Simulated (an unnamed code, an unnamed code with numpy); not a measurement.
# Calculated records

```
Carriers in ZnCd3Te4 (ordered alloy, x = 0.25, cubic ordering, run in its primit
1.0
     6.44649    0.00000    0.00000
     0.00000    6.44649    0.00000
     0.00000    0.00000    6.44649
Zn Cd Te
1 3 4
Direct
  0.00000 0.00000 0.00000
  0.00000 0.50000 0.50000
  0.50000 0.00000 0.50000
  0.50000 0.50000 0.00000
  0.23936 0.23936 0.23936
  0.23936 0.76064 0.76064
  0.76064 0.23936 0.76064
  0.76064 0.76064 0.23936
# method: DFT r2SCAN, scalar-relativistic, plane waves, PAW; PAW set soft_1
# program: the unnamed code and the unnamed code with numpy post-processing
# settings of one run: cutoff 500 eV, 4×4×4 k-mesh, fixed occupations, PAW set soft 1
# cost: 5 runs, 8.8 min in all on 4 threads of Intel Xeon at 2.50GHz (Skylake/Cascade Lake), shared host (the runs of this entry)
# notes: The structure was built from a prototype and need not be the compound’s stable phase. The valence top is 3-fold degenerate, so holes have several branches whose masses depend on direction. Spin–orbit coupling, left out here, would split a branch off, which lowers the hole density of states and the p-type Seebeck coefficient. Semilocal functionals usually give gaps that are too small, and light masses that are too light along with them. Spin–orbit coupling is left out, which can shift and split bands of the heavier elements.
# gap: 1.262 eV, direct
# valence-band maximum: Γ
# conduction-band minimum: Γ
# electron masses (mₑ): 0.094, 0.094, 0.094
# hole masses along [100], from the top branch down (mₑ): 0.57, 0.57, 0.0961
# hole masses along [111], from the top branch down (mₑ): 1.25, 1.25, 0.0813
# Seebeck coefficient at 300 K, p-type 1e19 cm⁻³ (x, y, z): 370, 370, 370 µV/K
```

[Launcher and loader lines and one remark on files are left out of these logs.]

[Logs are printed without paths, hosts, clocks, repeated set-up lines and the standing remarks that a program may print on its own settings, such as how far it seeks lower states.]

[Hosts, paths, dates, database ids (printed as entryN), source tags and the programs' standing remarks are cut or masked in the printed files.]
